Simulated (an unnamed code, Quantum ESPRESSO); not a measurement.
# Thickness dependence of 1T-ZrSe2, part 3 of 9

What does each added layer of 1T-ZrSe2 bring in screening, and what does it do to the gap?

Quantum ESPRESSO 7.5; plane-wave DFT, LDA, GBRV ultrasoft pseudopotentials; geometry by the unnamed code with PAW datasets.

So far. Step 3 (Self-consistent run, 1 layer: no field): The run needed 12 iterations to bring the estimated error under 1e-09 Ry; the largest force on any atom, held or free, is 0.53 eV/Å.

## 6. Electrostatic potential, 1 layer

Contents of n1.f1.pot.in:

```
&inputpp
  prefix = 'n1.f1'
  outdir = './out'
  filplot = 'n1.f1.pot.dat'
  plot_num = 11
/
```

The run is started by

```console
OMP_NUM_THREADS=1 mpirun -n 4 pp.x -in n1.f1.pot.in > n1.f1.pot.out
```

Read from the output:

```
slope of the potential above                                          : 0.1000 eV/Å
upper vacuum line continued to the top atoms, over the valence top    : 5.749 eV
slope of the potential below                                          : 0.09998 eV/Å
lower vacuum line continued to the bottom atoms, over the valence top : 5.955 eV
```

The slope in the vacuum is 0.100 eV/Å for an applied 0.10 V/Å, as it should be.

## 7. Band structure, 1 layer: no field

The density is frozen and the levels are solved along a path.

Contents of n1.f0.bands.in:

```
&control
  prefix = 'n1.f0.bands'
  outdir = './out'
  pseudo_dir = './pseudo'
  calculation = 'bands'
  tefield = .true.
  dipfield = .true.
/
&system
  ibrav = 0
  nat = 3
  ntyp = 2
  ecutwfc = 40
  ecutrho = 200
  occupations = 'smearing'
  smearing = 'fd'
  degauss = 0.004
  edir = 3
  emaxpos = 0.97
  eopreg = 0.04
  eamp = 0.0
  nbnd = 16
/
&electrons
  conv_thr = 1e-07
  mixing_beta = 0.4
  electron_maxstep = 120
  mixing_mode = 'local-TF'
/
ATOMIC_SPECIES
  Se  78.9710  se_lda_v1.uspp.F.UPF
  Zr  91.2240  zr_lda_v1.uspp.F.UPF
CELL_PARAMETERS angstrom
  3.80661945067971 0.00000000000000 0.00000000000000
  -1.90330972533985 3.29662914682859 0.00000000000000
  0.00000000000000 0.00000000000000 20.46334616620000
ATOMIC_POSITIONS crystal
  Se  0.666666666667 0.333333333333 0.422907482676
  Zr  0.000000000000 0.000000000000 0.500000024535
  Se  0.333333333333 0.666666666667 0.577092492789
K_POINTS crystal_b
4
  0.0000000000 0.0000000000 0.0000000000 12
  0.5000000000 0.0000000000 0.0000000000 12
  0.3333333333 0.3333333333 0.0000000000 12
  0.0000000000 0.0000000000 0.0000000000 1
```

The run is started by

```console
cp -r out/n1.f0.save out/n1.f0.bands.save
cp out/n1.f0.xml out/n1.f0.bands.xml
OMP_NUM_THREADS=1 mpirun -n 4 pw.x -nk 4 -in n1.f0.bands.in > n1.f0.bands.out
```

Log:

```text
[banner, memory and clock lines left out]
Program PWSCF v.7.5 starts

          URL

     Presently no symmetry can be used with electric field

     Atomic positions and unit cell read from directory:
     ./out/n1.f0.bands.save/

     G-vector sticks info

     bravais-lattice index     =            0
     lattice parameter (alat)  =       7.1935  a.u.
     unit-cell volume          =    1732.9371 (a.u.)^3
     number of atoms/cell      =            3
     number of atomic types    =            2
     number of electrons       =        24.00
     number of Kohn-Sham states=           16
     kinetic-energy cutoff     =      40.0000  Ry
     charge density cutoff     =     200.0000  Ry
     Exchange-correlation= SLA  PZ   NOGX NOGC
                           (   1   1   0   0   0   0   0)

     celldm(1)=   7.193468  celldm(2)=   0.000000  celldm(3)=   0.000000
     celldm(4)=   0.000000  celldm(5)=   0.000000  celldm(6)=   0.000000

     crystal axes: (cart. coord. in units of alat)
               a(1) = (   1.000000   0.000000   0.000000 )
               a(2) = (  -0.500000   0.866025   0.000000 )
               a(3) = (   0.000000   0.000000   5.375727 )

     reciprocal axes: (cart. coord. in units 2 pi/alat)
               b(1) = (  1.000000  0.577350 -0.000000 )
               b(2) = (  0.000000  1.154701  0.000000 )
               b(3) = (  0.000000 -0.000000  0.186021 )

     PseudoPot. # 1 for Se read from file:
     ./pseudo/se_lda_v1.uspp.F.UPF
     Pseudo is Ultrasoft + core correction, Zval =  6.0
     Generated by new atomic code, or converted to UPF format
     Using radial grid of  877 points,  6 beta functions with:
                l(1) =   0
                l(2) =   0
                l(3) =   1
                l(4) =   1
                l(5) =   2
                l(6) =   2
     Q(r) pseudized with  8 coefficients,  rinner =    1.300   1.300   1.300
                                                       1.300   1.300

     PseudoPot. # 2 for Zr read from file:
     ./pseudo/zr_lda_v1.uspp.F.UPF
     Pseudo is Ultrasoft + core correction, Zval = 12.0
     Generated by new atomic code, or converted to UPF format
     Using radial grid of  887 points,  6 beta functions with:
                l(1) =   0
                l(2) =   0
                l(3) =   1
                l(4) =   1
                l(5) =   2
                l(6) =   2
     Q(r) pseudized with  6 coefficients,  rinner =    1.200   1.200   1.200
                                                       1.200   1.200

     atomic species   valence    mass     pseudopotential
     Se                6.00    78.97100     Se( 1.00)
     Zr               12.00    91.22400     Zr( 1.00)

     No symmetry found

   Cartesian axes

     site n.     atom                  positions (alat units)
         1        Se     tau(   1) = (   0.5000000   0.2886751   2.2734351  )
         2        Zr     tau(   2) = (   0.0000000   0.0000000   2.6878635  )
         3        Se     tau(   3) = (  -0.0000000   0.5773503   3.1022916  )

     number of k points=    37  Fermi-Dirac smearing, width (Ry)=  0.0040
                       cart. coord. in units 2pi/alat
        k(    1) = (   0.0000000   0.0000000   0.0000000), wk =   0.0540541
        k(    2) = (   0.0416667   0.0240563   0.0000000), wk =   0.0540541
        k(    3) = (   0.0833333   0.0481125   0.0000000), wk =   0.0540541
        k(    4) = (   0.1250000   0.0721688   0.0000000), wk =   0.0540541
        k(    5) = (   0.1666667   0.0962250   0.0000000), wk =   0.0540541
        k(    6) = (   0.2083333   0.1202813   0.0000000), wk =   0.0540541
        k(    7) = (   0.2500000   0.1443376   0.0000000), wk =   0.0540541
        k(    8) = (   0.2916667   0.1683938   0.0000000), wk =   0.0540541
        k(    9) = (   0.3333333   0.1924501   0.0000000), wk =   0.0540541
        k(   10) = (   0.3750000   0.2165064   0.0000000), wk =   0.0540541
        k(   11) = (   0.4166667   0.2405626   0.0000000), wk =   0.0540541
        k(   12) = (   0.4583333   0.2646189   0.0000000), wk =   0.0540541
        k(   13) = (   0.5000000   0.2886751   0.0000000), wk =   0.0540541
        k(   14) = (   0.4861111   0.3127314   0.0000000), wk =   0.0540541
        k(   15) = (   0.4722222   0.3367877   0.0000000), wk =   0.0540541
        k(   16) = (   0.4583333   0.3608439   0.0000000), wk =   0.0540541
        k(   17) = (   0.4444444   0.3849002   0.0000000), wk =   0.0540541
        k(   18) = (   0.4305556   0.4089564   0.0000000), wk =   0.0540541
        k(   19) = (   0.4166667   0.4330127   0.0000000), wk =   0.0540541
        k(   20) = (   0.4027778   0.4570690   0.0000000), wk =   0.0540541
        k(   21) = (   0.3888889   0.4811252   0.0000000), wk =   0.0540541
        k(   22) = (   0.3750000   0.5051815   0.0000000), wk =   0.0540541
        k(   23) = (   0.3611111   0.5292377   0.0000000), wk =   0.0540541
        k(   24) = (   0.3472222   0.5532940   0.0000000), wk =   0.0540541
        k(   25) = (   0.3333333   0.5773503   0.0000000), wk =   0.0540541
        k(   26) = (   0.3055556   0.5292377   0.0000000), wk =   0.0540541
        k(   27) = (   0.2777778   0.4811252   0.0000000), wk =   0.0540541
        k(   28) = (   0.2500000   0.4330127   0.0000000), wk =   0.0540541
        k(   29) = (   0.2222222   0.3849002   0.0000000), wk =   0.0540541
        k(   30) = (   0.1944444   0.3367877   0.0000000), wk =   0.0540541
        k(   31) = (   0.1666667   0.2886751   0.0000000), wk =   0.0540541
        k(   32) = (   0.1388889   0.2405626   0.0000000), wk =   0.0540541
        k(   33) = (   0.1111111   0.1924501   0.0000000), wk =   0.0540541
        k(   34) = (   0.0833333   0.1443376   0.0000000), wk =   0.0540541
        k(   35) = (   0.0555556   0.0962250   0.0000000), wk =   0.0540541
        k(   36) = (   0.0277778   0.0481125   0.0000000), wk =   0.0540541
        k(   37) = (   0.0000000   0.0000000   0.0000000), wk =   0.0540541

     Dense  grid:    82699 G-vectors     FFT dimensions: (  36,  36, 180)

     Smooth grid:    59261 G-vectors     FFT dimensions: (  30,  30, 160)

     The potential is recalculated from file :
     ./out/n1.f0.bands.save/charge-density

     negative rho (up, down):  6.099E-02 0.000E+00

     Adding external electric field

     Computed dipole along edir(3) :
        Dipole               -0.0000 Ry au,         -0.0001 Debye
        Dipole field         -0.0000 Ry au,

        Potential amp.        0.0000 Ry
        Total length         37.1233 bohr

     Starting wfcs are   21 randomized atomic wfcs

     Band Structure Calculation
     Davidson diagonalization with overlap

     ethr =  4.17E-10,  avg # of iterations = 50.6

     End of band structure calculation

          k = 0.0000 0.0000 0.0000 (  7391 PWs)   bands (ev):

   -51.3374 -29.4235 -29.3164 -29.3164 -14.9378 -14.0639  -6.0119  -4.4917
    -4.4917  -3.1037  -1.9967  -1.9967  -0.9545  -0.9545  -0.3571   2.4113

          k = 0.0417 0.0241 0.0000 (  7421 PWs)   bands (ev):

   -51.3372 -29.4228 -29.3195 -29.3171 -14.9227 -14.0634  -5.9902  -4.5492
    -4.4827  -3.0475  -2.1772  -2.0766  -0.9098  -0.8689  -0.3120   2.3129

          k = 0.0833 0.0481 0.0000 (  7439 PWs)   bands (ev):

   -51.3367 -29.4207 -29.3284 -29.3190 -14.8783 -14.0620  -5.9260  -4.6909
    -4.4569  -2.9151  -2.5888  -2.2589  -0.8773  -0.6705  -0.1867   2.0060

          k = 0.1250 0.0722 0.0000 (  7405 PWs)   bands (ev):

   -51.3357 -29.4174 -29.3426 -29.3221 -14.8067 -14.0596  -5.8232  -4.8640
    -4.4186  -3.0870  -2.7727  -2.4688  -0.9106  -0.4375  -0.0265   1.7278

          k = 0.1667 0.0962 0.0000 (  7425 PWs)   bands (ev):

   -51.3346 -29.4132 -29.3610 -29.3261 -14.7121 -14.0560  -5.6906  -5.0311
    -4.3751  -3.6015  -2.6779  -2.6675  -0.9889  -0.2124   0.1319   1.5456

          k = 0.2083 0.1203 0.0000 (  7391 PWs)   bands (ev):

   -51.3332 -29.4085 -29.3821 -29.3307 -14.6001 -14.0503  -5.5526  -5.1638
    -4.3360  -4.0893  -2.8347  -2.6661  -1.0929  -0.0173   0.2764   1.5037

          k = 0.2500 0.1443 0.0000 (  7379 PWs)   bands (ev):

   -51.3317 -29.4082 -29.3997 -29.3357 -14.4792 -14.0407  -5.4952  -5.2067
    -4.4961  -4.3117  -2.9583  -2.7488  -1.2046   0.1384   0.4034   1.6155

          k = 0.2917 0.1684 0.0000 (  7392 PWs)   bands (ev):

   -51.3302 -29.4287 -29.3965 -29.3407 -14.3613 -14.0232  -5.6019  -5.1880
    -4.7027  -4.3089  -3.0337  -2.9089  -1.3075   0.2559   0.5158   1.8561

          k = 0.3333 0.1925 0.0000 (  7416 PWs)   bands (ev):

   -51.3288 -29.4495 -29.3917 -29.3453 -14.2632 -13.9898  -5.8176  -5.2281
    -4.6506  -4.3267  -3.1067  -3.0665  -1.3934   0.3430   0.6174   2.1808

          k = 0.3750 0.2165 0.0000 (  7406 PWs)   bands (ev):

   -51.3276 -29.4674 -29.3874 -29.3493 -14.2000 -13.9356  -6.0643  -5.2347
    -4.5341  -4.3563  -3.2904  -3.0702  -1.4617   0.4079   0.7057   2.5420

          k = 0.4167 0.2406 0.0000 (  7406 PWs)   bands (ev):

   -51.3267 -29.4811 -29.3841 -29.3523 -14.1685 -13.8738  -6.2720  -5.1964
    -4.4707  -4.3867  -3.4098  -3.0604  -1.5134   0.4551   0.7738   2.6779

          k = 0.4583 0.2646 0.0000 (  7410 PWs)   bands (ev):

   -51.3261 -29.4896 -29.3821 -29.3542 -14.1550 -13.8269  -6.4065  -5.1423
    -4.4776  -4.4085  -3.4525  -3.0497  -1.5470   0.4848   0.8155   2.7217

          k = 0.5000 0.2887 0.0000 (  7428 PWs)   bands (ev):

   -51.3259 -29.4926 -29.3813 -29.3549 -14.1513 -13.8097  -6.4528  -5.1153
    -4.4949  -4.4164  -3.4578  -3.0453  -1.5588   0.4950   0.8292   2.7369

          k = 0.4861 0.3127 0.0000 (  7412 PWs)   bands (ev):

   -51.3259 -29.4921 -29.3813 -29.3557 -14.1485 -13.8106  -6.4445  -5.1212
    -4.4913  -4.4147  -3.4578  -3.0946  -1.5195   0.4934   0.8215   2.6874

          k = 0.4722 0.3368 0.0000 (  7422 PWs)   bands (ev):

   -51.3258 -29.4908 -29.3811 -29.3583 -14.1401 -13.8131  -6.4195  -5.1384
    -4.4810  -4.4093  -3.4589  -3.2275  -1.4158   0.4892   0.7987   2.5743

          k = 0.4583 0.3608 0.0000 (  7402 PWs)   bands (ev):

   -51.3257 -29.4885 -29.3807 -29.3625 -14.1266 -13.8173  -6.3781  -5.1653
    -4.4652  -4.3992  -3.4640  -3.4137  -1.2751   0.4844   0.7614   2.4427

          k = 0.4444 0.3849 0.0000 (  7396 PWs)   bands (ev):

   -51.3255 -29.4855 -29.3803 -29.3681 -14.1083 -13.8232  -6.3210  -5.1993
    -4.4469  -4.3835  -3.6264  -3.4769  -1.1190   0.4810   0.7108   2.3153

          k = 0.4306 0.4090 0.0000 (  7402 PWs)   bands (ev):

   -51.3254 -29.4816 -29.3798 -29.3751 -14.0860 -13.8305  -6.2487  -5.2376
    -4.4337  -4.3614  -3.8427  -3.5010  -0.9600   0.4803   0.6491   2.2045

          k = 0.4167 0.4330 0.0000 (  7410 PWs)   bands (ev):

   -51.3252 -29.4769 -29.3831 -29.3792 -14.0606 -13.8393  -6.1622  -5.2769
    -4.4478  -4.3325  -4.0311  -3.5388  -0.8052   0.4813   0.5793   2.1188

          k = 0.4028 0.4571 0.0000 (  7410 PWs)   bands (ev):

   -51.3250 -29.4716 -29.3919 -29.3786 -14.0332 -13.8494  -6.0625  -5.3146
    -4.5380  -4.2966  -4.1371  -3.5911  -0.6589   0.4814   0.5057   2.0653

          k = 0.3889 0.4811 0.0000 (  7408 PWs)   bands (ev):

   -51.3248 -29.4656 -29.4012 -29.3781 -14.0049 -13.8606  -5.9509  -5.3480
    -4.7067  -4.2537  -4.1545  -3.6569  -0.5252   0.4344   0.4763   2.0493

          k = 0.3750 0.5052 0.0000 (  7419 PWs)   bands (ev):

   -51.3247 -29.4591 -29.4107 -29.3775 -13.9773 -13.8728  -5.8290  -5.3756
    -4.9000  -4.2043  -4.1354  -3.7336  -0.4098   0.3739   0.4625   2.0732

          k = 0.3611 0.5292 0.0000 (  7415 PWs)   bands (ev):

   -51.3245 -29.4522 -29.4201 -29.3771 -13.9518 -13.8857  -5.6982  -5.3960
    -5.0893  -4.1493  -4.1075  -3.8169  -0.3213   0.3358   0.4382   2.1354

          k = 0.3472 0.5533 0.0000 (  7419 PWs)   bands (ev):

   -51.3245 -29.4448 -29.4290 -29.3769 -13.9298 -13.8992  -5.5605  -5.4089
    -5.2638  -4.0930  -4.0817  -3.8982  -0.2690   0.3313   0.4041   2.2305

          k = 0.3333 0.5774 0.0000 (  7425 PWs)   bands (ev):

   -51.3244 -29.4372 -29.4372 -29.3768 -13.9130 -13.9128  -5.4212  -5.4145
    -5.4143  -4.0641  -4.0639  -3.9447  -0.2538   0.3622   0.3622   2.3502

          k = 0.3056 0.5292 0.0000 (  7409 PWs)   bands (ev):

   -51.3246 -29.4504 -29.4214 -29.3772 -13.9405 -13.9000  -5.6509  -5.4077
    -5.1262  -4.1783  -4.0690  -3.8231  -0.2854   0.2637   0.4759   2.1090

          k = 0.2778 0.4811 0.0000 (  7411 PWs)   bands (ev):

   -51.3250 -29.4577 -29.4056 -29.3786 -13.9666 -13.9220  -5.7706  -5.3911
    -4.8439  -4.2714  -4.1404  -3.6344  -0.3377   0.1562   0.5783   1.9239

          k = 0.2500 0.4330 0.0000 (  7393 PWs)   bands (ev):

   -51.3259 -29.4582 -29.3913 -29.3802 -13.9900 -13.9830  -5.7703  -5.3823
    -4.6019  -4.2716  -4.2666  -3.4201  -0.4043   0.0460   0.6517   1.7964

          k = 0.2222 0.3849 0.0000 (  7391 PWs)   bands (ev):

   -51.3271 -29.4513 -29.3878 -29.3731 -14.0809 -14.0097  -5.6564  -5.3831
    -4.5448  -4.3028  -4.1652  -3.1916  -0.4944  -0.0629   0.7156   1.7023

          k = 0.1944 0.3368 0.0000 (  7389 PWs)   bands (ev):

   -51.3285 -29.4377 -29.3922 -29.3605 -14.2081 -14.0256  -5.4597  -5.3748
    -4.7103  -4.1835  -3.9665  -2.9668  -0.5879  -0.1641   0.7407   1.6585

          k = 0.1667 0.2887 0.0000 (  7385 PWs)   bands (ev):

   -51.3302 -29.4186 -29.3979 -29.3489 -14.3528 -14.0378  -5.3351  -5.3102
    -4.7811  -4.0929  -3.6993  -2.7740  -0.6571  -0.2502   0.6685   1.7150

          k = 0.1389 0.2406 0.0000 (  7397 PWs)   bands (ev):

   -51.3320 -29.4041 -29.3959 -29.3389 -14.5021 -14.0469  -5.4050  -5.2502
    -4.5860  -3.9929  -3.3851  -2.6504  -0.6936  -0.3226   0.5071   1.8174

          k = 0.1111 0.1925 0.0000 (  7411 PWs)   bands (ev):

   -51.3337 -29.4102 -29.3722 -29.3307 -14.6433 -14.0535  -5.5895  -5.1163
    -4.4262  -3.7189  -3.0436  -2.6270  -0.7093  -0.4069   0.3036   1.6586

          k = 0.0833 0.1443 0.0000 (  7423 PWs)   bands (ev):

   -51.3352 -29.4156 -29.3501 -29.3244 -14.7652 -14.0583  -5.7628  -4.9400
    -4.4148  -3.2456  -2.7281  -2.6761  -0.7242  -0.5383   0.0861   1.7048

          k = 0.0556 0.0962 0.0000 (  7413 PWs)   bands (ev):

   -51.3364 -29.4198 -29.3322 -29.3200 -14.8589 -14.0614  -5.8980  -4.7419
    -4.4486  -2.8683  -2.7107  -2.3640  -0.7649  -0.7122  -0.1285   1.9394

          k = 0.0278 0.0481 0.0000 (  7421 PWs)   bands (ev):

   -51.3372 -29.4225 -29.3205 -29.3173 -14.9177 -14.0633  -5.9830  -4.5669
    -4.4798  -3.0303  -2.2272  -2.1046  -0.8786  -0.8650  -0.2967   2.2730

          k = 0.0000 0.0000 0.0000 (  7391 PWs)   bands (ev):

   -51.3374 -29.4235 -29.3164 -29.3164 -14.9378 -14.0639  -6.0119  -4.4917
    -4.4917  -3.1037  -1.9967  -1.9967  -0.9545  -0.9545  -0.3571   2.4113

     XML data file, pseudopotentials, collected wavefunctions

```

Read from the output:

```
dipole along the normal              : -2.08e-5 e·Å
valence top, on the run's zero       : -1.997 eV
conduction bottom, on the run's zero : -1.559 eV
gap by band count                    : 0.4379 eV
```

Band numbers count within the set of bands kept for display. Electronic bands along the path, in eV, zero at the highest filled level of the SCF mesh; v1 is the highest filled band, c1 the lowest empty one:

```
  point     v4     v3     v2     v1    c1    c2    c3    c4
      Γ  -2.50  -1.11   0.00   0.00  1.04  1.04  1.64  4.41
halfway  -2.50  -2.31  -0.96  -0.75  0.79  2.14  2.40  3.61
      M  -2.50  -2.42  -1.46  -1.05  0.44  2.49  2.83  4.73
halfway  -2.45  -2.34  -2.03  -1.54  1.19  2.48  2.58  4.12
      K  -3.42  -2.07  -2.07  -1.95  1.74  2.36  2.36  4.35
halfway  -2.78  -2.10  -1.70  -0.78  1.34  1.75  2.67  3.71
      Γ  -2.50  -1.11   0.00   0.00  1.04  1.04  1.64  4.41
```

The electronic bands as a text plot (rows in eV, shown from -4.5 to 3.5 only):

```
    3.3 |        +
    3.0 |
    2.7 |           ++++++++++++++++        ++++++++++
    2.3 |        +++++++++++++++++++++++++++          ++++
    2.0 |    +++++++                        ++++++        ++++
    1.7 |++++++++                     ++++++++++  ++++++++    +++
    1.3 |   +                      +++          ++++++++++++++
    1.0 |+++++++++               ++                           +++
    0.7 |         +++++++      ++
    0.4 |                ++++++
    0.0 |***                                                  ***
   -0.3 | *****                                             ****
   -0.6 |   ********                                **********
   -1.0 |******  **************                   **    **  *****
   -1.3 |               *********             ****    **  **
   -1.6 |      **                ******     **      **  **
   -2.0 |        *                **   *****      ******
   -2.3 |   ****************************  **********    ******
   -2.6 |****     ***************   **        **********    *****
   -3.0 |    ****            **       **  ****          ****
   -3.3 |        ************  *************************
   -3.6 |      *******                 ** **********    ****
   -4.0 |******       ***           ***                     *****
   -4.3 |                ***********
         Γ                   M           K                      Γ
```

Along this path the valence top lies at Γ and the conduction bottom at M.

(Part 3 of 9 ends here.)

[Logs are printed without paths, hosts, clocks, repeated set-up lines and the standing remarks that a program may print on its own settings, such as how far it seeks lower states.]

[Hosts, paths, dates, database ids (printed as entryN), source tags and the programs' standing remarks are cut or masked in the printed files.]

[Maps of the electrostatic potential energy from the unnamed code leave out the sawtooth potential of an applied field or a dipole correction, so their vacuum need not be flat; planar profiles and work functions include it.]
